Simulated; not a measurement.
# Cu-Rh-Cu stack of (111) layers: Migdal–Eliashberg transition temperature, part 2 of 2

Aim: the phonon-mediated transition temperature of Cu-Rh-Cu stack of (111) layers at ambient pressure, over a range of μ*. The cell shown first is a relaxed one, from steps not shown here.

DFT PBEsol, scalar-relativistic, plane waves, PAW; PAW set soft_1.

So far, log mean phonon energy ħω_log (meV): step 2 (coupling and resistivity: q 3×3×1, k 9×9×1, scattering …) 9.28.

**3. Resistivity: scattering mesh 24×24×1**

The next rung changes the scattering mesh, which samples the Fermi surface.

The input, input.yaml:

```yaml
crystal:
  lattice:
    - [2.5611385499, -2.7516e-06, 0.0]
    - [-1.280566892, 2.2180124226, 0.0]
    - [0.0, 0.0, 32.5757230251]
  atoms:
    - { symbol: Cu, position: [0.0, 0.0, 0.1700783996] }
    - { symbol: Rh, position: [0.3333333333, 0.6666666667, 0.2361860086] }
    - { symbol: Cu, position: [0.6666666667, 0.3333333333, 0.3022936176] }
  periodic: [true, true, false]
kpoints:
  mp_grid: { grid: [9, 9, 1] }
hamiltonian:
  xc: pbesol
  pseudopotentials: { kind: paw, paw: { folder: soft_1 }, xc_functional: pbe }
scf:
  occupations: { method: methfessel_paxton, width: 0.2 }
output:
  eigenvalues: true
phonons:
  method: dfpt
  qmesh: [3, 3, 1]
  temperatures: { t_max: 1000, t_step: 50 }
  qpath:
    path:
      - [0.0, 0.0, 0.0]
      - [0.5, 0.0, 0.0]
      - [0.33333333, 0.33333333, 0.0]
      - [0.0, 0.0, 0.0]
    npoints: 10
  electrical_resistivity:
    mesh: [24, 24, 1]
    temperatures: [20.0, 50.0, 77.0, 100.0, 150.0, 200.0, 300.0, 400.0, 600.0, 800.0]
  superconductivity: { mesh: [24, 24, 1] }
```

Started as:

```sh
$ dft run input.yaml --threads 4 --pin off --max-ram 12288MiB --backend cpu --events-out ev --progress --plain --runs-dir out
```

Numbers of over 12 decimals in the logs are rounded to 6 here.

Log:

```text
[...]
Crystal: 3 atoms, lattice volume = 185.051 Å³
Basis set: ecut = 420 eV, 3703 PW (Γ), exchange–correlation on 36×36×450 points (8 copies of the dense FFT grid, shifted against one another)
Bands: 33, of which v1, the nominal top of the filled ones, is band 28 counted from 1 (27 counted from 0)
Symmetry: 12 space group operations
k-points: 12 of 81 (irreducible under 6 space group operations, time reversal used)
[...]
SCF iter   1: F=—  HF=-19518.085946 eV  |F-HF|=—  |Δ(HF+E_count)|=         —  Δρ=1.53e-1  dr2=3.84e1  ethr=3.10e-3  ⟨swp⟩=14.2  Hψ=3022  notcnv=0
[...]
SCF iter  15: F=-19514.832582 eV  HF=-19514.832582 eV  |F-HF|=2.62e-10  |Δ(HF+E_count)|=  2.47e-10  S|Δr|=    0.00e0  Δρ=4.82e-8  dr2=3.23e-12  ethr=1.00e-12  ⟨swp⟩=18.8  Hψ=3556  notcnv=0
SCF 1 converged in 15 iterations: F = -19514.832582 eV  dr2 = 3.23e-12
[...]
NSCF: frozen V_eff on 12 k-points
[...]
k-points: 12 of 81
SCF iter   1: F=—  HF=-19518.085946 eV  |F-HF|=—  |Δ(HF+E_count)|=         —  Δρ=1.53e-1  dr2=3.84e1  ethr=3.10e-3  ⟨swp⟩=14.2  Hψ=3022  notcnv=0
[...]
SCF iter  15: F=-19514.832582 eV  HF=-19514.832582 eV  |F-HF|=3.24e-10  |Δ(HF+E_count)|=  3.02e-10  S|Δr|=    0.00e0  Δρ=4.82e-8  dr2=3.20e-12  ethr=1.00e-12  ⟨swp⟩=3.7  Hψ=1499  notcnv=0
SCF 2 converged in 15 iterations: F = -19514.832582 eV  dr2 = 3.20e-12
[...]
SCF converged after 15 iterations
[...]
Free energy (F): -19514.832582 eV
[...]
Internal energy: -19514.839675 eV  (E = F + TS)
E sigma→0 (E₀):  -19514.834355 eV
Entropy (-TS):   0.007093 eV (2.364 meV/atom)
Fermi energy:    -5.297243 eV
[...]
--- Band table (eV; the first three rows and the last of 12) ---
  k-point 0: bands = [... 24 lower, -6.7590, -6.7128, -6.7128, -6.1916, -5.0771, -5.0771, -4.8542, -0.3328, ... 1 higher]
  k-point 1: bands = [... 24 lower, -6.9534, -6.8379, -6.6806, -5.8738, -5.5071, -5.1387, -3.4881, 0.0173, ... 1 higher]
  k-point 2: bands = [... 24 lower, -7.0829, -6.9210, -6.3615, -6.0164, -5.2864, -4.3594, -1.7248, 1.0528, ... 1 higher]
  k-point 11: bands = [... 24 lower, -6.3629, -6.3629, -5.3958, 0.0230, 0.2228, 0.2228, 0.5700, 1.9670, ... 1 higher]
[...]
ASR residual: 5.631e-5 → 0.000e0 eV/Å²; symmetrization residual: 5.935e-7 eV/Å²
[...]
ASR residual per site (eV/Å²): 3.25e-5 5.63e-5 3.25e-5
  Γ frequencies (cm⁻¹): 0.00 0.00 0.00 68.86 68.86 93.84 93.84 158.01 216.28
--- Phonons (arbitrary-q DFPT): 3 irreducible q on the 3×3×1 mesh ---
[...]
interpolated dispersion: 31 rows × 9 modes
[...]
--- Electrical resistivity: potentials and phonons of a 3×3×1 supercell ---
[...]
at the Fermi level of each mesh (of a tensor half of its trace):
[...]
24×24×1                     1.7651              3.4071    0.7626    1.2994           9.234
        12×12×1                     1.5875              3.4862    0.6309    1.0554           9.622
          6×6×1                     1.2019              2.9030    0.5631    0.9070           9.228
  resistivity on the deck's mesh, µΩ·cm:
[...]
20.00     7.5875e-1              no     7.5875e-1     7.5875e-1      0.0000e0        2.0419e0         7.8509e-1
     50.00      8.4218e0              no      8.4218e0      8.4218e0      0.0000e0        1.5304e1          8.5317e0
     77.00      1.6894e1              no      1.6894e1      1.6894e1      0.0000e0        2.8109e1          1.7343e1
    100.00      2.4269e1              no      2.4269e1      2.4269e1      0.0000e0        3.8911e1          2.5016e1
    150.00      4.0110e1              no      4.0110e1      4.0110e1      0.0000e0        6.1773e1          4.1391e1
    200.00      5.5613e1              no      5.5613e1      5.5613e1      0.0000e0        8.3807e1          5.7292e1
    300.00      8.5298e1              no      8.5298e1      8.5298e1      0.0000e0        1.2537e2          8.7265e1
    400.00      1.1267e2              no      1.1267e2      1.1267e2      0.0000e0        1.6365e2          1.1421e2
    600.00      1.6131e2              no      1.6131e2      1.6131e2      0.0000e0        2.3296e2          1.6031e2
    800.00      2.0413e2              no      2.0413e2      2.0413e2      0.0000e0        2.9651e2          1.9990e2
  sheet resistance at 20 K: 2.329 Ω
[...]
sheet resistance at 50 K: 25.85 Ω
[...]
sheet resistance at 77 K: 51.86 Ω
[...]
sheet resistance at 100 K: 74.50 Ω
[...]
sheet resistance at 150 K: 123.1 Ω
[...]
sheet resistance at 200 K: 170.7 Ω
[...]
sheet resistance at 300 K: 261.8 Ω
[...]
sheet resistance at 400 K: 345.9 Ω
[...]
sheet resistance at 600 K: 495.2 Ω
[...]
sheet resistance at 800 K: 626.6 Ω
[...]
vibrations of 9 cells: unjudged by the run; compare a larger repeat
[...]
--- Superconductivity: potentials and phonons of a 3×3×1 supercell ---
           mesh         λ    ħω_log (meV)  μ* declared at (meV)
        24×24×1    0.7626           9.234               12.690
        12×12×1    0.6309           9.622               13.438
          6×6×1    0.5631           9.228               12.747
  λ by the species' shares of the modes' patterns: Cu 0.2598, Rh 0.5028
[...]
0.08      5.202         5.475         5.064         5.122         6.716         6.819          6.794
      0.10      4.540         4.755         4.323         4.370         6.013         6.115          6.086
      0.12      3.908         4.076         3.644         3.684         5.359         5.462          5.429
      0.13      3.605         3.754         3.328         3.367         5.050         5.155          5.120
      0.14      3.312         3.442         3.028         3.067         4.753         4.860          4.824
      0.16      2.755         2.854         2.477         2.516         4.196         4.308          4.269
      0.20      1.778         1.833         1.567         1.612         3.222         3.347          3.303
[...]
vibrations of 9 cells: unjudged by the run; compare a larger repeat
[...]
```

Run time: 4.3 min. Hardware: 4 threads of Arm Neoverse V2, shared host; peak memory 2.4 GiB.

Numbers from this step:

| Property | Result |
| --- | --- |
| sheet resistance 300K | 261.8 Ω/square, mean in the plane |
| resistivity at 300 K | 85.3 μΩ cm, mean of the axes, of the whole cell with its vacuum |
| coupling constant λ | 0.7626 |
| density of states at the Fermi level | 1.765 states/eV a spin and cell |
| log mean phonon energy ħω_log | 9.234 meV |
| transport coupling constant λ_tr | 1.299, 1.299, 0 (xx, yy, zz) |
| Drude plasma energy | 3.407, 3.407, 0 eV (xx, yy, zz), of the whole cell with its vacuum |
| second-moment phonon energy ħω₂ | 12.69 meV |

Transition temperatures:

```tsv
μ*	McMillan Tc (K)	Allen–Dynes Tc (K)	isotropic Fermi-surface Tc (K)	isotropic full bandwidth Tc (K)	anisotropic Fermi-surface Tc (K)	anisotropic full bandwidth Tc (K)	anisotropic narrow window Tc (K)
0.08	5.2	5.48	5.06	5.12	6.72	6.82	6.79
0.1	4.54	4.75	4.32	4.37	6.01	6.11	6.09
0.12	3.91	4.08	3.64	3.68	5.36	5.46	5.43
0.13	3.61	3.75	3.33	3.37	5.05	5.15	5.12
0.14	3.31	3.44	3.03	3.07	4.75	4.86	4.82
0.16	2.75	2.85	2.48	2.52	4.2	4.31	4.27
0.2	1.78	1.83	1.57	1.61	3.22	3.35	3.3
```

For the log mean phonon energy ħω_log, step 2 gave 9.28 meV; this run, with scattering mesh 24×24×1, gives 9.23 meV.

**4. Electron–phonon run: q 3×3×1, k 12×12×1, scattering 24×24×1**

The next rung changes the k mesh of the density and its response.

Edit input.yaml of step 3 so:

```diff
@@ -11,3 +11,3 @@
 kpoints:
-  mp_grid: { grid: [9, 9, 1] }
+  mp_grid: { grid: [12, 12, 1] }
 hamiltonian:
```

Log:

```text
[...]
Crystal: 3 atoms, lattice volume = 185.051 Å³
Basis set: ecut = 420 eV, 3703 PW (Γ), exchange–correlation on 36×36×450 points (8 copies of the dense FFT grid, shifted against one another)
Bands: 33, of which v1, the nominal top of the filled ones, is band 28 counted from 1 (27 counted from 0)
Symmetry: 12 space group operations
k-points: 19 of 144 (irreducible under 6 space group operations, time reversal used)
[...]
SCF iter   1: F=—  HF=-19518.074636 eV  |F-HF|=—  |Δ(HF+E_count)|=         —  Δρ=1.49e-1  dr2=3.67e1  ethr=3.10e-3  ⟨swp⟩=14.6  Hψ=4708  notcnv=0
[...]
SCF iter  16: F=-19514.826728 eV  HF=-19514.826728 eV  |F-HF|=2.07e-10  |Δ(HF+E_count)|=  1.89e-10  S|Δr|=    0.00e0  Δρ=3.22e-8  dr2=4.64e-12  ethr=1.00e-12  ⟨swp⟩=19.3  Hψ=4794  notcnv=0
SCF 1 converged in 16 iterations: F = -19514.826728 eV  dr2 = 4.64e-12
[...]
k-points: 19 of 144
SCF iter   1: F=—  HF=-19518.074636 eV  |F-HF|=—  |Δ(HF+E_count)|=         —  Δρ=1.49e-1  dr2=3.67e1  ethr=3.10e-3  ⟨swp⟩=14.6  Hψ=4708  notcnv=0
[...]
SCF iter  16: F=-19514.826728 eV  HF=-19514.826728 eV  |F-HF|=2.91e-11  |Δ(HF+E_count)|=  1.86e-10  S|Δr|=    0.00e0  Δρ=3.21e-8  dr2=4.63e-12  ethr=1.00e-12  ⟨swp⟩=4.1  Hψ=1710  notcnv=0
SCF 2 converged in 16 iterations: F = -19514.826728 eV  dr2 = 4.63e-12
[...]
SCF converged after 16 iterations
[...]
Free energy (F): -19514.826728 eV
[...]
Internal energy: -19514.838179 eV  (E = F + TS)
E sigma→0 (E₀):  -19514.829591 eV
Entropy (-TS):   0.011451 eV (3.817 meV/atom)
Fermi energy:    -5.101704 eV
[...]
--- Band table (eV; the first three rows and the last of 19) ---
  k-point 0: bands = [... 24 lower, -6.7006, -6.6338, -6.6338, -6.1373, -4.8961, -4.8961, -4.7922, -0.3233, ... 1 higher]
  k-point 1: bands = [... 24 lower, -6.7813, -6.7453, -6.6130, -5.7351, -5.5481, -4.9337, -3.7863, -0.1254, ... 1 higher]
  k-point 2: bands = [... 24 lower, -7.0598, -6.8268, -6.5039, -5.8918, -5.0328, -4.9133, -2.5516, 0.4639, ... 1 higher]
  k-point 18: bands = [... 24 lower, -6.2772, -6.2772, -5.2652, 0.0919, 0.3120, 0.3120, 0.6654, 2.0365, ... 1 higher]
[...]
ASR residual: 4.724e-5 → 0.000e0 eV/Å²; symmetrization residual: 8.665e-7 eV/Å²
[...]
ASR residual per site (eV/Å²): 2.97e-5 4.72e-5 2.97e-5
  Γ frequencies (cm⁻¹): 0.00 0.00 0.00 68.12 68.12 94.32 94.32 156.85 217.16
--- Phonons (arbitrary-q DFPT): 3 irreducible q on the 3×3×1 mesh ---
[...]
interpolated dispersion: 31 rows × 9 modes
[...]
--- Electrical resistivity: potentials and phonons of a 3×3×1 supercell ---
[...]
at the Fermi level of each mesh (of a tensor half of its trace):
[...]
24×24×1                     1.7845              3.3915    0.5853    0.9526          11.639
        12×12×1                     1.4166              3.4271    0.4446    0.6745          12.094
          6×6×1                     0.9747              2.8628    0.4102    0.5910          11.365
  resistivity on the deck's mesh, µΩ·cm:
[...]
20.00     3.0933e-1              no     3.0933e-1     3.0933e-1      0.0000e0       8.1743e-1         3.2938e-1
     50.00      5.4448e0              no      5.4448e0      5.4448e0      0.0000e0        9.4409e0          5.6334e0
     77.00      1.2131e1              no      1.2131e1      1.2131e1      0.0000e0        1.8911e1          1.2677e1
    100.00      1.8093e1              no      1.8093e1      1.8093e1      0.0000e0        2.7069e1          1.8965e1
    150.00      3.0804e1              no      3.0804e1      3.0804e1      0.0000e0        4.4296e1          3.2293e1
    200.00      4.2969e1              no      4.2969e1      4.2969e1      0.0000e0        6.0755e1          4.4957e1
    300.00      6.5976e1              no      6.5976e1      6.5976e1      0.0000e0        9.1901e1          6.8618e1
    400.00      8.7151e1              no      8.7151e1      8.7151e1      0.0000e0        1.2084e2          8.9994e1
    600.00      1.2455e2              no      1.2455e2      1.2455e2      0.0000e0        1.7300e2          1.2671e2
    800.00      1.5789e2              no      1.5789e2      1.5789e2      0.0000e0        2.2082e2          1.5879e2
  sheet resistance at 20 K: 0.9496 Ω
[...]
sheet resistance at 50 K: 16.71 Ω
[...]
sheet resistance at 77 K: 37.24 Ω
[...]
sheet resistance at 100 K: 55.54 Ω
[...]
sheet resistance at 150 K: 94.56 Ω
[...]
sheet resistance at 200 K: 131.9 Ω
[...]
sheet resistance at 300 K: 202.5 Ω
[...]
sheet resistance at 400 K: 267.5 Ω
[...]
sheet resistance at 600 K: 382.3 Ω
[...]
sheet resistance at 800 K: 484.7 Ω
[...]
vibrations of 9 cells: unjudged by the run; compare a larger repeat
[...]
--- Superconductivity: potentials and phonons of a 3×3×1 supercell ---
           mesh         λ    ħω_log (meV)  μ* declared at (meV)
        24×24×1    0.5853          11.639               15.046
        12×12×1    0.4446          12.094               15.757
          6×6×1    0.4102          11.365               14.772
  λ by the species' shares of the modes' patterns: Cu 0.2298, Rh 0.3555
[...]
0.08      3.531         3.649         3.346         3.357         4.923         5.060          5.042
      0.10      2.862         2.948         2.643         2.655         4.200         4.335          4.311
      0.12      2.257         2.319         2.035         2.045         3.551         3.680          3.650
      0.13      1.981         2.033         1.766         1.775         3.253         3.379          3.346
      0.14      1.723         1.766         1.521         1.528         2.973         3.095          3.060
      0.16      1.263         1.293         1.098         1.102         2.465         2.577          2.537
      0.20      0.578         0.589         0.501         0.499         1.643         1.734          1.688
[...]
vibrations of 9 cells: unjudged by the run; compare a larger repeat
[...]
```

Wall time 6.4 min (4 threads); peak memory 2.1 GiB; 25 min of CPU time.

Numbers from this step:

| Property | Result |
| --- | --- |
| zero point energy | 0.08563 eV/cell |
| highest frequency, solved or plainly interpolated | 291.7 cm⁻¹ |
| sheet resistance 300K | 202.5 Ω/square, mean in the plane |
| resistivity at 300 K | 65.98 μΩ cm, mean of the axes, of the whole cell with its vacuum |
| coupling constant λ | 0.5853 |
| density of states at the Fermi level | 1.785 states/eV a spin and cell |
| log mean phonon energy ħω_log | 11.64 meV |
| transport coupling constant λ_tr | 0.9526, 0.9526, 0 (xx, yy, zz) |
| Drude plasma energy | 3.391, 3.391, 0 eV (xx, yy, zz), of the whole cell with its vacuum |
| second-moment phonon energy ħω₂ | 15.05 meV |

Transition temperatures:

```tsv
μ*	McMillan Tc (K)	Allen–Dynes Tc (K)	isotropic Fermi-surface Tc (K)	isotropic full bandwidth Tc (K)	anisotropic Fermi-surface Tc (K)	anisotropic full bandwidth Tc (K)	anisotropic narrow window Tc (K)
0.08	3.53	3.65	3.35	3.36	4.92	5.06	5.04
0.1	2.86	2.95	2.64	2.65	4.2	4.34	4.31
0.12	2.26	2.32	2.04	2.05	3.55	3.68	3.65
0.13	1.98	2.03	1.77	1.78	3.25	3.38	3.35
0.14	1.72	1.77	1.52	1.53	2.97	3.09	3.06
0.16	1.26	1.29	1.1	1.1	2.46	2.58	2.54
0.2	0.578	0.589	0.501	0.499	1.64	1.73	1.69
```

The Eliashberg function α²F has structure finer than the step of the table below, so its rows give means over 1 meV, whole bins alone (the curve runs from 0.141 to 36.0 meV). Peaks (meV: height): α²F 8.9: 2.54, 18.2: 0.346; α²F tr 8.9: 4.38, 18.2: 0.543.

The Eliashberg function α²F by phonon energy; means over each step:

```tsv
phonon energy (meV)	α²F	α²F tr
1	2.0e-4	1.3e-4
2	8.1e-4	4.4e-4
3	0.00233	0.00152
4	0.00498	0.00454
5	0.0100	0.0111
6	0.0192	0.0247
7	0.0373	0.0654
8	0.203	0.386
9	1.37	2.49
10	0.0116	0.00861
11	0.0113	0.0102
12	0.0160	0.0135
13	0.0255	0.0201
14	0.0427	0.0323
15	0.0800	0.0604
16	0.0980	0.0806
17	0.153	0.143
18	0.298	0.413
19	0.124	0.185
20	0.0701	0.112
21	0.0427	0.0584
22	0.0702	0.0696
23	0.104	0.136
24	0.0914	0.154
25	0.163	0.280
26	0.133	0.204
27	0.0504	0.0824
28	0.0416	0.0656
29	0.0345	0.0494
30	0.0345	0.0379
31	0.0518	0.0792
32	0.0925	0.156
33	0.118	0.218
34	0.0768	0.173
35	0.0900	0.163
```

The Eliashberg function α²F has structure finer than the step of the table below, so its rows give means over 1 meV, whole bins alone (the curve runs from 0.141 to 36.0 meV). Peaks (meV: height): α²F 8.9: 2.54, 18.2: 0.346; Cu 8.9: 0.646, 18.2: 0.291, 25.0: 0.185; Rh 8.9: 1.89.

The Eliashberg function α²F by phonon energy; means over each step:

```tsv
phonon energy (meV)	α²F	Cu	Rh
1	2.0e-4	7.7e-5	7.7e-5
2	8.1e-4	4.7e-4	3.9e-4
3	0.00233	0.00136	0.00103
4	0.00498	0.00279	0.00219
5	0.0100	0.00550	0.00454
6	0.0192	0.0101	0.00911
7	0.0373	0.0180	0.0193
8	0.203	0.0725	0.131
9	1.37	0.338	1.04
10	0.0116	0.0101	0.00144
11	0.0113	0.0101	0.00121
12	0.0160	0.0129	0.00306
13	0.0255	0.0181	0.00743
14	0.0427	0.0290	0.0137
15	0.0800	0.0571	0.0228
16	0.0980	0.0711	0.0268
17	0.153	0.121	0.0323
18	0.298	0.251	0.0470
19	0.124	0.101	0.0228
20	0.0701	0.0579	0.0122
21	0.0427	0.0288	0.0139
22	0.0702	0.0350	0.0351
23	0.104	0.0619	0.0418
24	0.0914	0.0581	0.0333
25	0.163	0.109	0.0538
26	0.133	0.0724	0.0603
27	0.0504	0.0110	0.0394
28	0.0416	0.00678	0.0348
29	0.0345	0.00474	0.0297
30	0.0345	0.00409	0.0305
31	0.0518	0.00548	0.0463
32	0.0925	0.00879	0.0837
33	0.118	0.0103	0.107
34	0.0768	0.00591	0.0709
35	0.0900	0.00628	0.0837
```

Anisotropic full-bandwidth solution, weighted at the Fermi level. Gaps:

```tsv
mu*	T (K)	mean gap (meV)	5 % (meV)	95 % (meV)	mean Z
0.1	1.08	0.544	0.293	0.96	1.57
0.1	2.17	0.51	0.274	0.896	1.57
0.1	3.25	0.407	0.219	0.701	1.57
0.1	3.9	0.274	0.148	0.466	1.58
0.13	0.845	0.406	0.196	0.747	1.57
0.13	1.69	0.38	0.183	0.693	1.57
0.13	2.53	0.302	0.146	0.54	1.58
0.13	3.04	0.204	0.0985	0.359	1.58
0.16	0.644	0.296	0.124	0.568	1.58
0.16	1.29	0.277	0.116	0.525	1.58
0.16	1.93	0.22	0.0924	0.406	1.58
0.16	2.32	0.148	0.0624	0.269	1.58
```

The dTc/da2F by phonon energy:

```tsv
phonon energy (meV)	dTc/da2F (K/meV)
1	-
2	5.29
3	4.72
4	4.19
5	3.75
6	3.38
7	3.07
8	2.80
9	2.58
10	2.39
11	2.22
12	2.07
13	1.94
14	1.82
15	1.71
16	1.62
17	1.54
18	1.46
19	1.39
20	1.31
21	1.25
22	1.20
23	1.15
24	1.10
25	1.05
26	1.01
27	0.972
28	0.935
29	0.901
30	0.869
31	0.838
32	0.810
33	0.782
34	0.756
35	0.732
36	0.710
```

Table of share of the Fermi-level states by lambda of a state:

```tsv
lambda of a state	share of the Fermi-level states
0.268	0.103
0.362	0.0203
0.456	0.659
0.550	0.0096
0.644	0.0152
0.738	0.0388
0.832	0
0.926	0.0016
1.020	0.0189
1.110	0.0705
1.210	0.0017
1.300	0.0022
1.400	0.002
1.490	0
1.580	0.0268
1.680	0.006
1.770	0
1.870	0.0244
1.960	0
2.050	0
2.150	0
2.240	0
2.340	0
2.430	0
```

**5. Results**

```json
{
 "meshes": "q 3×3×1, k 12×12×1, scattering 24×24×1",
 "coupling constant λ": "0.585",
 "log mean phonon energy ħω_log": "11.6 meV",
 "Allen–Dynes Tc at μ* = 0.1": "2.95 K",
 "Allen–Dynes Tc at μ* = 0.13": "2.03 K",
 "anisotropic Eliashberg Tc at μ* = 0.1": "4.34 K",
 "anisotropic Eliashberg Tc at μ* = 0.13": "3.38 K"
}
```

In words: In the last run (PBEsol, q 3×3×1, k 12×12×1, scattering 24×24×1), with λ = 0.59 and ħω_log = 11.6 meV, Tc at μ* = 0.13 is 2.0 K by McMillan's formula, 2.0 K by Allen and Dynes's and 3.4 K by the anisotropic Eliashberg equations. Raising μ* from 0.10 to 0.16 lowers the Allen–Dynes value from 3.0 to 1.3 K. The mean gap at a quarter of Tc gives 2Δ/k_B Tc = 2.79, against 3.53 in weak-coupling theory. The gap spreads from 0.20 to 0.75 meV over nine tenths of the Fermi surface. By the run's own test λ is not converged in the fine mesh: it moves by 24 % between the two finest. The run's transport test calls it not converged in the mesh; ρ(300 K) moves by 26 % in the component that moves most. In 3 of the runs shown, the last among them, the self-energy step met imaginary modes and the program fell back to plain Fourier phonons, a sign of a lattice near an instability that the q mesh may not hold. Over the runs, λ takes the values 0.792, 0.763 and 0.585, in the order shown. The structure is a hand-built model. μ* is a typed number, phonons are harmonic, and spin fluctuations are left out; at μ* = 0.13 McMillan's formula turns 1 % in λ into about 3.8 % in Tc.

[Logs are printed without paths, hosts, clocks, repeated set-up lines and the standing remarks that a program may print on its own settings, such as how far it seeks lower states.]

[Hosts, paths, dates, database ids (printed as entryN), source tags and the programs' standing remarks are cut or masked in the printed files.]
